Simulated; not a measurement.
Records of electronic-structure calculations.

```
λ, α²F and ρ(T) of LaZnSi in the AlB2 type
1.0
     4.22770    0.00000    0.00000
    -2.11385    3.66130    0.00000
     0.00000    0.00000    4.39221
La Si Zn
1 1 1
Direct
  0.00000 0.00000 0.00000
  0.33333 0.66667 0.50000
  0.66667 0.33333 0.50000
# method: DFT PBE, scalar-relativistic, plane waves, PAW; PAW set soft_1
# program: unnamed code
# settings of one run: cutoff 420 eV, 9×9×6 k-mesh, Methfessel-Paxton occupations, smearing width 0.2 eV, 12×12×12 scattering mesh, 3×3×2 q-mesh, PAW set soft 1
# cost: 8 runs, 23 min in all on 4 threads of Intel Xeon at 2.80GHz (Skylake/Cascade Lake), shared host (the runs of this entry)
# notes: The structure was built from a prototype and need not be the compound’s stable phase. The program’s warnings: eigensolver not converged. The resistivity is not converged: the component that moves most changes by 66 % between the two finest meshes at 300 K. The structure is a hand-built model. At 800 K the mean free path from ρℓ/ρ falls to about 0.69 nm in the direction where it is shortest, a few atomic spacings, where real metals begin to saturate below the Boltzmann values. In the run quoted no mode is imaginary at the wavevectors of the 3×3×2 mesh; wavevectors off that mesh are interpolated. [rest of the remark cut]
# run: PBE, q 3×3×2, k 9×9×6, scattering 12×12×12
# coupling constant λ: 0.717
# log mean phonon energy ħω_log: 9.96 meV
# states at the Fermi level: 1.08 states/eV/spin/cell
# resistivity at 300 K: 57.5, 57.5, 118 μΩ cm (xx, yy, zz)
# Drude plasma energy: 3.67, 3.67, 2.88 eV (xx, yy, zz)
# resistivity times mean free path: 16.6, 16.6, 19.8 × 10⁻¹⁶ Ω m² (xx, yy, zz)
# change between its two finest scattering meshes: λ 8 %, resistivity at 300 K 66 %
# time of that run: 7.6 min
```

[Logs are printed without paths, hosts, clocks, repeated set-up lines and the standing remarks that a program may print on its own settings, such as how far it seeks lower states.]

[Hosts, paths, dates, database ids (printed as entryN), source tags and the programs' standing remarks are cut or masked in the printed files.]
